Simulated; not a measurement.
# Stack of 1T-IrSe2 under WSi2P4, shifted by a third of the diagonal in a perpendicular field, part 3 of 3

What dipole does a perpendicular field induce in the stack of 1T-IrSe2 under WSi2P4, shifted by a third of the diagonal? A positive field points along +c.

Plane-wave DFT, PBE-D3(BJ), built-in PAW.

So far. Step 6 (Atoms held, field 0.1 V/Å): The dipole is 0.116 e·Å, 0.0988 e·Å from its value without field. Step 7 (Single point, field 0.2 V/Å): The dipole is 0.215 e·Å, 0.198 e·Å from its value without field.

## Step 8: Atoms held, field 0.3 V/Å

input.yaml

```yaml
crystal:
  lattice:
    - [3.4692864319, 0.0, 0.0]
    - [-1.7346432159, 3.004490183, 0.0]
    - [0.0, 0.0, 33.8399994131]
  atoms:
    - { symbol: Se, position: [0.6666666667, 0.3333333333, 0.2659574514] }
    - { symbol: Ir, position: [0.0, 0.0, 0.3101198083] }
    - { symbol: Se, position: [0.3333333333, 0.6666666667, 0.3521717497] }
    - { symbol: P, position: [0.3333333333, 0.6666666667, 0.4576108977] }
    - { symbol: Si, position: [0.6666666667, 0.3333333333, 0.4877286167] }
    - { symbol: P, position: [0.6666666667, 0.3333333333, 0.5539889802] }
    - { symbol: W, position: [0.3333333333, 0.6666666667, 0.5957998636] }
    - { symbol: P, position: [0.6666666667, 0.3333333333, 0.6376218052] }
    - { symbol: Si, position: [0.6666666667, 0.3333333333, 0.7038780303] }
    - { symbol: P, position: [0.3333333333, 0.6666666667, 0.7340425486] }
kpoints:
  mp_grid: { grid: [18, 18, 1] }
  band_path:
    path: [[0, 0, 0], [0.5, 0, 0], [0.33333333, 0.33333333, 0], [0, 0, 0]]
    npoints: 16
hamiltonian:
  xc: pbe
  dispersion: d3bj
scf:
  occupations: { method: fermi_dirac, width: 0.02585 }
  convergence: { dr2_threshold: 1.0e-10 }
efield:
  axis: 3
  dipole_correction: true
  ramp_position: 0.9615
  ramp_width: 0.0731
  amplitude: 0.3
output:
  dos: { projected: true, e_range: [-6, 5] }
  bader: true
  write_potential: true
  write_density: true
  volumetric_format: npy
  elf: true
```

Started as:

```sh
$ dft run input.yaml --threads 4 --pin off --max-ram 12288MiB --backend cpu --events-out ev --progress --plain --runs-dir out
```

Numbers of over 12 decimals in the logs are rounded to 6 here.

What it wrote:

```text
[...]
Crystal: 10 atoms, lattice volume = 352.729 Å³
Basis set: ecut = 420 eV, 6911 PW (Γ)
Bands: 56, of which v1, the nominal top of the filled ones, is band 46 counted from 1 (45 counted from 0)
Symmetry: 6 space group operations
[...]
k-points: 37 of 324 (time reversal used)
[...]
--- Bader charges: 10 sites ---
  site symbol  charge [e]  shift [e]
     0     Se     -0.1295     0.0025
     1     Ir      0.1889     0.0058
     2     Se     -0.0756     0.0033
     3      P     -1.4074     0.0198
     4     Si      1.9010     0.0273
     5      P     -1.0189     0.0098
     6      W      1.0492     0.0043
     7      P     -1.0214     0.0086
     8     Si      1.9027     0.0272
     9      P     -1.3890     0.0207
  estimated error of the sums over rays = 9.1e-4 e
[key lines of the parts left out:]
SCF converged after 26 iterations
Free energy (F): -37558.500032 eV
Fermi energy:    3.090223 eV
Dipole field:    D = 0.161608 V/Å  (p = 0.315023 e·Å, saw-weighted, corrected)
```

It took 58 s on 4 threads of Intel Xeon Platinum 8488C (Sapphire Rapids), shared host; peak memory 1.4 GiB; 3.8 min of CPU time.

The dipole is 0.315 e·Å, 0.298 e·Å from its value without field.

## Step 9: Response, atoms held

This step: plane-wave DFT, PBE-D3(BJ), built-in PAW; response to a field along the normal, atoms held.

The dipoles give the slope, and the difference of two potentials shows where the field is screened.

Numbers from this step:

```yaml
equivalent_conductor_thickness_p_eps_0ae: 17.13 Å
distance_between_the_outer_atoms: 15.84 Å
```

Table of dipole of the cell by applied field:

```
applied field (V/Å)  dipole of the cell (e·Å)
             -0.050                   -0.0318
              0.000                    0.0175
              0.050                    0.0668
              0.100                     0.116
              0.200                     0.215
              0.300                     0.315
```

Local field over the applied field, running mean. From the potentials at -0.05 and 0.05 V/Å; running mean over 2.5 Å. Local field over applied field against z:

```
z (Å)  local field over applied field
    5                           0.994
    6                           0.955
    7                           0.768
    8                           0.423
    9                           0.120
   10                          0.0217
   11                          0.0174
   12                          0.0605
   13                           0.184
   14                           0.222
   15                           0.121
   16                          0.0422
   17                          0.0584
   18                          0.0733
   19                          0.0508
   20                          0.0320
   21                          0.0473
   22                          0.0807
   23                          0.0921
   24                          0.0704
   25                           0.164
   26                           0.493
   27                           0.825
   28                           0.971
   29                           0.997
```

Electrons, planar mean, per unit field. Induced electron density against z:

z (Å), induced electron density (e/Å³ per V/Å) and a bar from the least value:
```
      4.5    0.00001 ###############
      5.0    0.00003 ###############
      5.5    0.00008 ###############
      6.0    0.00022 ################
      6.5    0.00057 #################
      7.0    0.00136 #####################
      7.5    0.00277 ###########################
      8.0    0.00355 ##############################
      8.5    0.00152 #####################
      9.0    0.00066 ##################
      9.5    0.00050 #################
     10.0   -0.00082 ############
     10.5    0.00029 ################
     11.0    0.00033 ################
     11.5   -0.00031 ##############
     12.0    0.00015 ################
     12.5   -0.00118 ##########
     13.0   -0.00190 #######
     13.5   -0.00064 ############
     14.0    0.00082 ##################
     14.5    0.00172 ######################
     15.0    0.00088 ###################
     15.5    0.00030 ################
     16.0    0.00028 ################
     16.5   -0.00095 ###########
     17.0   -0.00039 #############
     17.5    0.00024 ################
     18.0   -0.00008 ###############
     18.5    0.00057 #################
     19.0    0.00022 ################
     19.5   -0.00020 ##############
     20.0   -0.00019 ##############
     20.5    0.00020 ################
     21.0    0.00028 ################
     21.5   -0.00075 ############
     22.0   -0.00024 ##############
     22.5   -0.00025 ##############
     23.0   -0.00040 #############
     23.5    0.00119 ####################
     24.0    0.00080 ##################
     24.5   -0.00082 ############
     25.0   -0.00057 #############
     25.5   -0.00262 ####
     26.0   -0.00354 
     26.5   -0.00219 ######
     27.0   -0.00097 ###########
     27.5   -0.00038 #############
     28.0   -0.00014 ##############
     28.5   -0.00005 ###############
     29.0   -0.00001 ###############
     29.5    0.00000 ###############
```

By hand: between -0.05 and 0.05 V/Å the dipole changes by 0.09861 e·Å, a slope of 0.9861 e·Å²/V. A perfect conductor of thickness t has p = ε₀AEt, so t = 180.95 × 0.9861 / 10.423 = 17.12 Å (e/ε₀ = 180.95 V·Å, A in Å²).

The induced dipole is that of a conductor 17.13 Å thick.

## Step 10: Varying the input

This step: plane-wave DFT, PBE-D3(BJ), built-in PAW.

A run with a changed input: it repeats the earlier run at 0.05 V/Å with scf.lower_state_search to off, scf.occupations.method from fermi_dirac to gaussian and scf.occupations.width from 0.02585 to 0.05.

input.yaml: that of step 8 with these lines changed.

```diff
@@ -25,4 +25,5 @@
 scf:
-  occupations: { method: fermi_dirac, width: 0.02585 }
+  occupations: { method: gaussian, width: 0.05 }
   convergence: { dr2_threshold: 1.0e-10 }
+  lower_state_search: "off"
 efield:
@@ -30,8 +31,6 @@
   dipole_correction: true
-  ramp_position: 0.9615
-  ramp_width: 0.0731
-  amplitude: 0.3
+  ramp_position: 0.97
+  ramp_width: 0.06
+  amplitude: 0.05
 output:
-  dos: { projected: true, e_range: [-6, 5] }
-  bader: true
   write_potential: true
@@ -39,2 +38 @@
   volumetric_format: npy
-  elf: true
```

What it wrote:

```text
[...]
Crystal: 10 atoms, lattice volume = 352.729 Å³
Basis set: ecut = 420 eV, 6911 PW (Γ)
Bands: 56, of which v1, the nominal top of the filled ones, is band 46 counted from 1 (45 counted from 0)
Symmetry: 6 space group operations
[...]
k-points: 37 of 324 (time reversal used)
[...]
SCF iter   1: F=—  HF=-37559.731651 eV  |F-HF|=—  |Δ(HF+E_count)|=         —  Δρ=3.58e-2  dr2=5.80e0  ethr=3.10e-3  p=0.053 e·Å  D=2.69e-2 V/Å  ΔV_dip=-0.91 eV  dr2_dipole=2.23e-3  V_vac-E_F(+/−)=6.53/5.89 eV  ⟨swp⟩=10.8  Hψ=10539  notcnv=0  defer=5
[...]
SCF iter  27: F=-37558.449382 eV  HF=-37558.449382 eV  |F-HF|=2.18e-11  |Δ(HF+E_count)|=  1.31e-10  Δρ=6.73e-8  dr2=3.01e-11  ethr=1.00e-12  p=0.067 e·Å  D=3.45e-2 V/Å  ΔV_dip=-1.17 eV  dr2_dipole=1.10e-13  V_vac-E_F(+/−)=5.22/4.83 eV  ⟨swp⟩=13.4  Hψ=6513  notcnv=0
SCF 1 converged in 27 iterations: F = -37558.449382 eV  dr2 = 3.01e-11
[...]
SCF converged after 27 iterations
Free energy (F): -37558.449382 eV
[...]
Internal energy: -37558.441190 eV  (E = F + TS)
E sigma→0 (E₀):  -37558.445286 eV
Entropy (-TS):   -0.008192 eV (-0.819 meV/atom)
Fermi energy:    3.216540 eV
Dipole field:    D = 0.034509 V/Å  (p = 0.067269 e·Å, saw-weighted, corrected)
Work function:   not extracted (applied field tilts the vacuum); planar V_es + V_field profile in the machine report
[...]
--- Band table (eV; the first three rows and the last of 37) ---
  k-point 0: bands = [... 42 lower, 2.1246, 2.7403, 3.2046, 3.2046, 5.4380, 5.4380, 5.7005, 5.7005, ... 6 higher]
  k-point 1: bands = [... 42 lower, 2.1075, 2.7152, 3.2266, 3.2515, 5.3494, 5.5384, 5.5752, 5.7461, ... 6 higher]
  k-point 2: bands = [... 42 lower, 2.0890, 2.6316, 3.2589, 3.3523, 5.1445, 5.2657, 5.6823, 5.7748, ... 6 higher]
  k-point 36: bands = [... 42 lower, 1.8515, 2.7949, 2.9167, 3.0000, 3.6159, 4.4416, 4.4954, 5.2576, ... 6 higher]
```

Wall time 34 s (4 threads); peak memory 1.3 GiB.

This step gave:

```
energy at zero smearing : -37558.4453 eV
dipole along the normal : 0.06727 e·Å
```

Electronic bands along the path, in eV, zero at the Fermi level:

```
  point  band 43  band 44  band 45  band 46  band 47  band 48  band 49  band 50
      Γ    -1.09    -0.48    -0.01    -0.01     2.22     2.22     2.48     2.48
halfway    -1.33    -1.16     0.00     0.11     1.31     1.50     1.85     2.15
      M    -1.73    -1.31    -1.00    -0.58     0.90     1.01     1.57     1.66
halfway    -1.32    -0.94    -0.60    -0.38     0.91     1.34     1.74     2.02
      K    -1.37    -0.42    -0.30    -0.22     0.40     1.23     1.28     2.04
halfway    -1.42    -1.26    -0.10     0.04     1.53     1.73     1.80     2.09
      Γ    -1.09    -0.48    -0.01    -0.01     2.22     2.22     2.48     2.48
```

```
                     quantity  this run  earlier run  difference
dipole along the normal (e·Å)   0.06727      0.06680      4.7e-4
```

It moves by +0.000471 e·Å.

Of the bands kept, 2 cross the Fermi level on this path.

## Step 11: A changed input

An input spoilt on purpose, to show how the run answers: it repeats the earlier run at 0.05 V/Å with efield.axis from 3 to 2, and scf.max_iter set to 75.

input.yaml: that of step 10 with these lines changed.

```diff
@@ -25,7 +25,7 @@
 scf:
-  occupations: { method: gaussian, width: 0.05 }
+  occupations: { method: fermi_dirac, width: 0.02585 }
   convergence: { dr2_threshold: 1.0e-10 }
-  lower_state_search: "off"
+  max_iter: 75
 efield:
-  axis: 3
+  axis: 2
   dipole_correction: true
```

What it wrote:

```text
Engine: dft, x86_64-unknown-linux-gnu
Pseudopotentials: kind: paw
Pseudopotential: Se, paw, valence charge 16, recommended cutoff 420 eV (normal), Se.paw
Pseudopotential: Ir, paw, valence charge 17, recommended cutoff 420 eV (normal), Ir.paw
Pseudopotential: P, paw, valence charge 5, recommended cutoff 420 eV (normal), P.paw
Pseudopotential: Si, paw, valence charge 4, recommended cutoff 420 eV (normal), Si.paw
Pseudopotential: W, paw, valence charge 14, recommended cutoff 420 eV (normal), W.paw
Functional definition: PBE
  parameter kappa = 0.804
  parameter beta = 0.066725
  exchange = pbe_x(kappa = kappa, mu = beta*pi^2/3)
  correlation = pbe_c(beta = beta)
Crystal: 10 atoms, lattice volume = 352.729 Å³
Basis set: ecut = 420 eV, 6911 PW (Γ)
Bands: 56, of which v1, the nominal top of the filled ones, is band 46 counted from 1 (45 counted from 0)
Symmetry: 2 space group operations
k-points: 91 of 324 (time reversal used)
Non-local potential: Se, projectors of the file, l = 0: 2, l = 1: 2, l = 2: 3, l = 3: 1
Non-local potential: Ir, projectors of the file, l = 0: 3, l = 1: 2, l = 2: 2, l = 3: 1
Non-local potential: P, projectors of the file, l = 0: 2, l = 1: 2, l = 2: 2
Non-local potential: Si, projectors of the file, l = 0: 2, l = 1: 2, l = 2: 2
Non-local potential: W, projectors of the file, l = 0: 3, l = 1: 2, l = 2: 2, l = 3: 1
PAW form: soft (Blöchl's): semilocal exchange-correlation on the pseudo side does not see the compensation charge
PAW one-centre angular grid: Se, 590 points (default); XC on 64 Gauss nodes
PAW one-centre angular grid: Ir, 590 points (default); XC on 64 Gauss nodes
PAW one-centre angular grid: P, 110 points (default); XC on 64 Gauss nodes
PAW one-centre angular grid: Si, 110 points (default); XC on 64 Gauss nodes
PAW one-centre angular grid: W, 590 points (default); XC on 64 Gauss nodes
Initial density: superposition of atomic densities (neutral atoms: chi_scale 0, normalization atom, screened), built separately for each of the 2 bonded fragments (scf.initial_density.interfragment_charge_transfer: auto; true builds it for the cell as a whole; a typed value also counts as a typed key of the start: scf.initial_density.chi_scale says what that changes, if anything)
Initial wavefunctions: pseudopotential atomic-orbital guess
Functional: x = pbe(κ = 0.804, μ = 0.219515), c = pbe(β = 0.066725)
Error: efield: ion 1 (Ir) at fractional coordinate 0.0000 along the field axis lies inside the sawtooth ramp with 2 of the planes that the density is read on at each end, [0.8867, 0.1133] — the ramp must sit in vacuum (an ion there feels the fictitious reversed slope); set or move the ramp (efield.ramp_position / ramp_width) or move the geometry
```

Elapsed: 0.5 s, on 4 threads; peak memory 0.96 GiB.

The input was rejected at the start.

The program's message: “Error: efield: ion 1 (Ir) at fractional coordinate 0.0000 along the field axis lies inside the sawtooth ramp with 2 of the planes that the density is read on at each end, [0.8867, 0.1133] — the ramp m …”

The fault put into the input: the field along an axis without vacuum.

## Step 12: What came out

```json
{
 "gap without field": "none",
 "work function, upper face": "4.87 eV",
 "step between the vacuum levels": "-0.303 eV",
 "equivalent conductor thickness, atoms held": "17.1 Å"
}
```

In words: The induced dipole equals that of a perfect conductor 17.13 Å thick, while the outer atoms lie 15.84 Å apart. The two faces differ: the vacuum level above lies 0.30 eV lower than the one below. There is no gap over 0.03 eV, with or without the field. The first relaxation ran with spin and lost its moment, and the later runs have none; other magnetic states were not tried. Spin-orbit coupling is left out, which matters for the bands of elements this heavy. The outer anions sit over the metal atoms, one of several polytypes of such layers and not the lowest for every compound.

[Logs are printed without paths, hosts, clocks, repeated set-up lines and the standing remarks that a program may print on its own settings, such as how far it seeks lower states.]

[Hosts, paths, dates, database ids (printed as entryN), source tags and the programs' standing remarks are cut or masked in the printed files.]

[Maps of the electrostatic potential energy from the program leave out the sawtooth potential of an applied field or a dipole correction, so their vacuum need not be flat; planar profiles and work functions include it.]
